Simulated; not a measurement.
## SrTiO3 (001), TiO2 faces on Rh(100): work function and capacitance

Aim: how a film of SrTiO3 (001), TiO2 faces changes the work function of Rh(100), and how thick it looks to a field.

Program: an electronic-structure code. Level of theory: plane-wave DFT, LDA, built-in PAW. Results are calculated unless marked as measured.

Report form: the programs' logs are mostly left out.

**1. Set-up**

The cell holds 8 atoms: 8 Rh. Its edges and angles: a = 3.905 Å, b = 3.905 Å, c = 23.577 Å, α = 90.0°, β = 90.0°, γ = 90.0°. Vacuum lies along c.

**2. The bare metal**

The metal alone, strained to the film's lattice, gives the work function from which the change is counted. The dipole correction removes the false field that a one-sided slab makes across the periodic vacuum, so each face gets a flat vacuum level of its own.

File input.yaml:

```yaml
crystal:
  lattice:
    - [3.905, 0.0, 0.0]
    - [0.0, 3.905, 0.0]
    - [0.0, 0.0, 23.5770546782]
  atoms:
    - { symbol: Rh, position: [0.0, 0.5, 0.3817270699] }
    - { symbol: Rh, position: [0.5, 0.0, 0.3817270699] }
    - { symbol: Rh, position: [0.0, 0.0, 0.46057569] }
    - { symbol: Rh, position: [0.5, 0.5, 0.46057569] }
    - { symbol: Rh, position: [0.0, 0.5, 0.53942431] }
    - { symbol: Rh, position: [0.5, 0.0, 0.53942431] }
    - { symbol: Rh, position: [0.0, 0.0, 0.6182729301] }
    - { symbol: Rh, position: [0.5, 0.5, 0.6182729301] }
kpoints:
  mp_grid: { grid: [10, 10, 1] }
hamiltonian:
  xc: lda
scf:
  occupations: { method: fermi_dirac, width: 0.1 }
  convergence: { dr2_threshold: 1.0e-09 }
efield:
  axis: 3
  dipole_correction: true
  ramp_position: 0.97
  ramp_width: 0.06
relax:
  f_tol: 0.01
  max_steps: 90
  constraints: [{ sites: [0, 1, 2, 3] }]
output:
  write_potential: true
  write_density: true
  volumetric_format: npy
```

The run is started by

```
$ dft run input.yaml --threads 4 --pin off --max-ram 12288MiB --backend cpu --events-out ev --progress --plain --runs-dir out
```

It took 64 s on 4 threads of Arm Neoverse V1, shared host; peak memory 1 GiB; 4.1 min of CPU time.

The steps of the relaxation:

| step | energy less that of the first step (eV) | largest force component (eV/Å) |
| --- | --- | --- |
| 1 | 0.0000 | 1.1428 |
| 2 | -0.1971 | 0.2170 |
| 3 | -0.2014 | 0.0134 |
| 4 | -0.2015 | 0.0002 |

The run keeps the 16 symmetry operations that it works with, so distortions that break them were not tested.

The atoms that moved most (Å):

| atom | dx | dy | dz | length |
| --- | --- | --- | --- | --- |
| Rh7 | 0.000 | 0.000 | -0.186 | 0.186 |
| Rh8 | 0.000 | 0.000 | -0.186 | 0.186 |
| Rh5 | 0.000 | 0.000 | -0.042 | 0.042 |
| Rh6 | 0.000 | 0.000 | -0.042 | 0.042 |

This step gave:

```yaml
energy_at_zero_smearing: -50222.6972 eV
work_function_upper_face: 5.468 eV
work_function_lower_face: 5.446 eV
dipole_along_the_normal: -0.001902 e·Å
step_between_the_vacuum_levels: 0.02256 eV
```

Running mean over 1.859 and then 3.905 Å of the planar mean; the ramp of the sawtooth is left out. Table of electron's electrostatic potential energy less the Fermi level by z:

| z (Å) | electron's electrostatic potential energy less the Fermi level (eV) |
| --- | --- |
| 3 | 5.45 |
| 4 | 5.44 |
| 5 | 5.39 |
| 6 | 4.64 |
| 7 | 1.24 |
| 8 | -3.20 |
| 9 | -7.68 |
| 10 | -11.4 |
| 11 | -12.5 |
| 12 | -13.0 |
| 13 | -12.8 |
| 14 | -10.1 |
| 15 | -5.54 |
| 16 | -0.596 |
| 17 | 3.63 |
| 18 | 5.31 |
| 19 | 5.46 |
| 20 | 5.47 |

The relaxation took 4 steps and lowered the energy by 0.20 eV; the largest force on the free atoms ends at 2.2e-4 eV/Å.

The work function of the upper face is 5.47 eV.

**3. Film on the metal, relaxed, 16 atoms, units 1**

System of this step: 1 unit of SrTiO3 (001), TiO2 faces on Rh(100). The cell holds 16 atoms: 8 Rh, 2 Ti, 5 O and 1 Sr. Its edges and angles: a = 3.905 Å, b = 3.905 Å, c = 29.666 Å, α = 90.0°, β = 90.0°, γ = 90.0°. Regions: metal, 8 atoms (8 Rh); film, 8 atoms (2 Ti, 5 O and 1 Sr). Vacuum lies along c.

The structure is relaxed first, because levels and dipoles at a surface follow the positions of the outer atoms.

input.yaml, the sections that differ from step 2:

```yaml
crystal:
  lattice:
    - [3.905, 0.0, 0.0]
    - [0.0, 3.905, 0.0]
    - [0.0, 0.0, 29.6660546782]
  atoms:
    - { symbol: Rh, position: [0.0, 0.5, 0.3033770448] }
    - { symbol: Rh, position: [0.5, 0.0, 0.3033770448] }
    - { symbol: Rh, position: [0.0, 0.0, 0.3660418732] }
    - { symbol: Rh, position: [0.5, 0.5, 0.3660418732] }
    - { symbol: Rh, position: [0.0, 0.5, 0.4287067017] }
    - { symbol: Rh, position: [0.5, 0.0, 0.4287067017] }
    - { symbol: Rh, position: [0.0, 0.0, 0.4913715301] }
    - { symbol: Rh, position: [0.5, 0.5, 0.4913715301] }
    - { symbol: Ti, position: [0.5, 0.0, 0.5649910263] }
    - { symbol: O, position: [0.0, 0.0, 0.5649910263] }
    - { symbol: O, position: [0.5, 0.5, 0.5649910263] }
    - { symbol: Sr, position: [0.0, 0.5, 0.6308069907] }
    - { symbol: O, position: [0.5, 0.0, 0.6308069907] }
    - { symbol: Ti, position: [0.5, 0.0, 0.6966229552] }
    - { symbol: O, position: [0.0, 0.0, 0.6966229552] }
    - { symbol: O, position: [0.5, 0.5, 0.6966229552] }
# kpoints, hamiltonian, scf, efield, relax, output: as in step 2
```

Elapsed: 5.2 min, on 4 threads; peak memory 1.9 GiB.

This run has no spin polarisation, although Rh and Ti can carry a moment.

The steps of the relaxation:

| step | energy less that of the first step (eV) | largest force component (eV/Å) |
| --- | --- | --- |
| 1 | 0.0000 | 2.3408 |
| 2 | -0.3595 | 1.5394 |
| 3 | -0.5782 | 1.3469 |
| 4 | -0.6680 | 0.3759 |
| 5 | -0.6884 | 0.0795 |
| 6 | -0.6893 | 0.0073 |

The run keeps the 8 symmetry operations that it works with, so distortions that break them were not tested.

The atoms that moved most (Å):

```
atom     dx     dy      dz  length
Ti14  0.000  0.000  -0.562   0.562
 O15  0.000  0.000  -0.494   0.494
 O16  0.000  0.000  -0.494   0.494
 O13  0.000  0.000  -0.409   0.409
 Ti9  0.000  0.000  -0.384   0.384
 O10  0.000  0.000  -0.293   0.293
 O11  0.000  0.000  -0.293   0.293
Sr12  0.000  0.000  -0.260   0.260
```

Numbers from this step:

```yaml
energy_at_zero_smearing: -61357.5942 eV
work_function_upper_face: 4.643 eV
work_function_lower_face: 5.408 eV
dipole_along_the_normal: 0.06449 e·Å
step_between_the_vacuum_levels: -0.7653 eV
```

Running mean over 1.859 and then 3.905 Å of the planar mean; the ramp of the sawtooth is left out. The electron's electrostatic potential energy less the Fermi level by z:

```
z (Å)  electron's electrostatic potential energy less the Fermi level (eV)
  3.5                                                                 5.41
  4.0                                                                 5.40
  4.5                                                                 5.39
  5.0                                                                 5.36
  5.5                                                                 5.20
  6.0                                                                 4.61
  6.5                                                                 3.23
  7.0                                                                 1.22
  7.5                                                               -0.983
  8.0                                                                -3.22
  8.5                                                                -5.46
  9.0                                                                -7.69
  9.5                                                                -9.83
 10.0                                                                -11.5
 10.5                                                                -12.3
 11.0                                                                -12.6
 11.5                                                                -12.7
 12.0                                                                -12.9
 12.5                                                                -12.9
 13.0                                                                -12.8
 13.5                                                                -12.4
 14.0                                                                -11.7
 14.5                                                                -10.9
 15.0                                                                -10.1
 15.5                                                                -9.23
 16.0                                                                -8.50
 16.5                                                                -8.01
 17.0                                                                -7.74
 17.5                                                                -7.74
 18.0                                                                -7.77
 18.5                                                                -7.67
 19.0                                                                -7.30
 19.5                                                                -6.39
 20.0                                                                -4.94
 20.5                                                                -3.24
 21.0                                                                -1.44
 21.5                                                                0.304
 22.0                                                                 1.83
 22.5                                                                 3.14
 23.0                                                                 4.09
 23.5                                                                 4.52
 24.0                                                                 4.62
 24.5                                                                 4.64
 25.0                                                                 4.64
 25.5                                                                 4.64
 26.0                                                                 4.64
 26.5                                                                 4.65
```

The relaxation took 6 steps and lowered the energy by 0.69 eV; the largest force on the free atoms ends at 0.0073 eV/Å.

The work function is now 4.64 eV, -0.83 eV from the bare metal.

**4. Single point, 16 atoms, units 1, field 0.1 V/Å**

A sawtooth potential applies the field, turning back in the middle of the vacuum. With the dipole correction the typed value is the field outside the slab. The induced dipole is small, so the SCF threshold is tight.

File input.yaml:

```yaml
crystal:
  lattice:
    - [3.905, 0.0, 0.0]
    - [0.0, 3.905, 0.0]
    - [0.0, 0.0, 29.6660546782]
  atoms:
    - { symbol: Rh, position: [0.0, 0.5, 0.3033770448] }
    - { symbol: Rh, position: [0.5, 0.0, 0.3033770448] }
    - { symbol: Rh, position: [0.0, 0.0, 0.3660418732] }
    - { symbol: Rh, position: [0.5, 0.5, 0.3660418732] }
    - { symbol: Rh, position: [0.0, 0.5, 0.4272494575] }
    - { symbol: Rh, position: [0.5, 0.0, 0.4260955812] }
    - { symbol: Rh, position: [0.0, 0.0, 0.4873797985] }
    - { symbol: Rh, position: [0.5, 0.5, 0.4873797985] }
    - { symbol: Ti, position: [0.5, 0.0, 0.5520321254] }
    - { symbol: O, position: [0.0, 0.0, 0.5551084219] }
    - { symbol: O, position: [0.5, 0.5, 0.5551084219] }
    - { symbol: Sr, position: [0.0, 0.5, 0.6220438255] }
    - { symbol: O, position: [0.5, 0.0, 0.6170258373] }
    - { symbol: Ti, position: [0.5, 0.0, 0.6776719526] }
    - { symbol: O, position: [0.0, 0.0, 0.6799865239] }
    - { symbol: O, position: [0.5, 0.5, 0.6799865239] }
kpoints:
  mp_grid: { grid: [10, 10, 1] }
hamiltonian:
  xc: lda
scf:
  occupations: { method: fermi_dirac, width: 0.1 }
  convergence: { dr2_threshold: 1.0e-10 }
efield:
  axis: 3
  dipole_correction: true
  ramp_position: 0.9575
  ramp_width: 0.0722
  amplitude: 0.1
output:
  write_potential: true
  write_density: true
  volumetric_format: npy
```

Wall time 82 s (4 threads); peak memory 2.1 GiB.

This step gave:

| Item | Value |
| --- | --- |
| energy at zero smearing | -61357.6063 eV |
| dipole along the normal | 0.1755 e·Å |

The dipole is 0.176 e·Å.

**5. Single point, 16 atoms, units 1, field -0.1 V/Å**

Changes to input.yaml since step 4:

```diff
@@ -34,3 +34,3 @@
   ramp_width: 0.0722
-  amplitude: 0.1
+  amplitude: -0.1
 output:
```

Run time: 84 s. Hardware: 4 threads; peak memory 2.1 GiB.

This step gave:

| Quantity | Value |
| --- | --- |
| energy at zero smearing | -61357.5932 eV |
| dipole along the normal | -0.04651 e·Å |

The dipole is -0.0465 e·Å.

**6. Response with the atoms held, 16 atoms, units 1**

This step: plane-wave DFT, LDA, built-in PAW; a film on a metal in a field, atoms held.

The two fields give this film's response with the atoms held: the electronic part.

Numbers from this step:

```
equivalent conductor thickness p/(ε₀AE) : 13.17 Å
distance between the outer atoms        : 11.17 Å
vacuum-equivalent thickness             : -0.3779 Å
film thickness                          : 5.714 Å
```

Local field over the applied field, running mean. From the potentials at -0.1 and 0.1 V/Å; running mean over 1.859 and then 3.905 Å. Table of local field over applied field by z:

| z (Å) | local field over applied field |
| --- | --- |
| 4.5 | 0.982 |
| 5.0 | 0.958 |
| 5.5 | 0.909 |
| 6.0 | 0.829 |
| 6.5 | 0.723 |
| 7.0 | 0.600 |
| 7.5 | 0.471 |
| 8.0 | 0.348 |
| 8.5 | 0.233 |
| 9.0 | 0.134 |
| 9.5 | 0.0600 |
| 10.0 | 0.0173 |
| 10.5 | -1.7e-4 |
| 11.0 | -0.00197 |
| 11.5 | 9.3e-5 |
| 12.0 | 8.8e-4 |
| 12.5 | 0.00151 |
| 13.0 | 0.00366 |
| 13.5 | 0.00793 |
| 14.0 | 0.0148 |
| 14.5 | 0.0251 |
| 15.0 | 0.0405 |
| 15.5 | 0.0596 |
| 16.0 | 0.0799 |
| 16.5 | 0.0977 |
| 17.0 | 0.111 |
| 17.5 | 0.121 |
| 18.0 | 0.131 |
| 18.5 | 0.145 |
| 19.0 | 0.173 |
| 19.5 | 0.223 |
| 20.0 | 0.298 |
| 20.5 | 0.393 |
| 21.0 | 0.500 |
| 21.5 | 0.611 |
| 22.0 | 0.721 |
| 22.5 | 0.820 |
| 23.0 | 0.899 |
| 23.5 | 0.952 |
| 24.0 | 0.981 |
| 24.5 | 0.993 |
| 25.0 | 0.998 |

Electrons, planar mean, per unit field. Table of induced electron density by z:

```
z (Å)  induced electron density (e/Å³ per V/Å)
  4.5                                   1.8e-5
  5.0                                   5.3e-5
  5.5                                   1.5e-4
  6.0                                   3.9e-4
  6.5                                   9.5e-4
  7.0                                  0.00202
  7.5                                  0.00350
  8.0                                  0.00402
  8.5                                   2.8e-4
  9.0                                   3.0e-4
  9.5                                  -1.3e-4
 10.0                                  -2.1e-4
 10.5                                   1.9e-4
 11.0                                   5.9e-5
 11.5                                  -7.1e-6
 12.0                                  -6.4e-5
 12.5                                   3.4e-5
 13.0                                   2.8e-5
 13.5                                  -1.2e-4
 14.0                                   5.2e-5
 14.5                                   2.5e-5
 15.0                                  -5.5e-4
 15.5                                  -1.2e-5
 16.0                                  -3.8e-4
 16.5                                   1.8e-4
 17.0                                 -0.00152
 17.5                                   3.0e-4
 18.0                                   6.7e-4
 18.5                                   3.8e-4
 19.0                                  -4.8e-4
 19.5                                   4.3e-4
 20.0                                  -5.6e-4
 20.5                                 -0.00141
 21.0                                 -0.00370
 21.5                                 -0.00250
 22.0                                 -0.00116
 22.5                                  -4.4e-4
 23.0                                  -1.5e-4
 23.5                                  -4.6e-5
 24.0                                  -1.4e-5
 24.5                                  -3.9e-6
 25.0                                  -1.1e-6
```

By hand: between -0.1 and 0.1 V/Å the dipole changes by 0.2220 e·Å, a slope of 1.110 e·Å²/V. A perfect conductor of thickness t has p = ε₀AEt, so t = 180.95 × 1.110 / 15.249 = 13.17 Å (e/ε₀ = 180.95 V·Å, A in Å²).

From the metal's top layer to the film's top atom it is 5.7 Å, gap included. Seen from far outside, the potential is that of a bare conductor whose surface lies 0.38 Å over the top atom: the vacuum-equivalent thickness, -0.38 Å.

(Part 1 of 3 ends here.)

[Logs are printed without paths, hosts, clocks, repeated set-up lines and the standing remarks that a program may print on its own settings, such as how far it seeks lower states.]

[Hosts, paths, dates, database ids (printed as entryN), source tags and the programs' standing remarks are cut or masked in the printed files.]

[Maps of the electrostatic potential energy from the program leave out the sawtooth potential of an applied field or a dipole correction, so their vacuum need not be flat; planar profiles and work functions include it.]
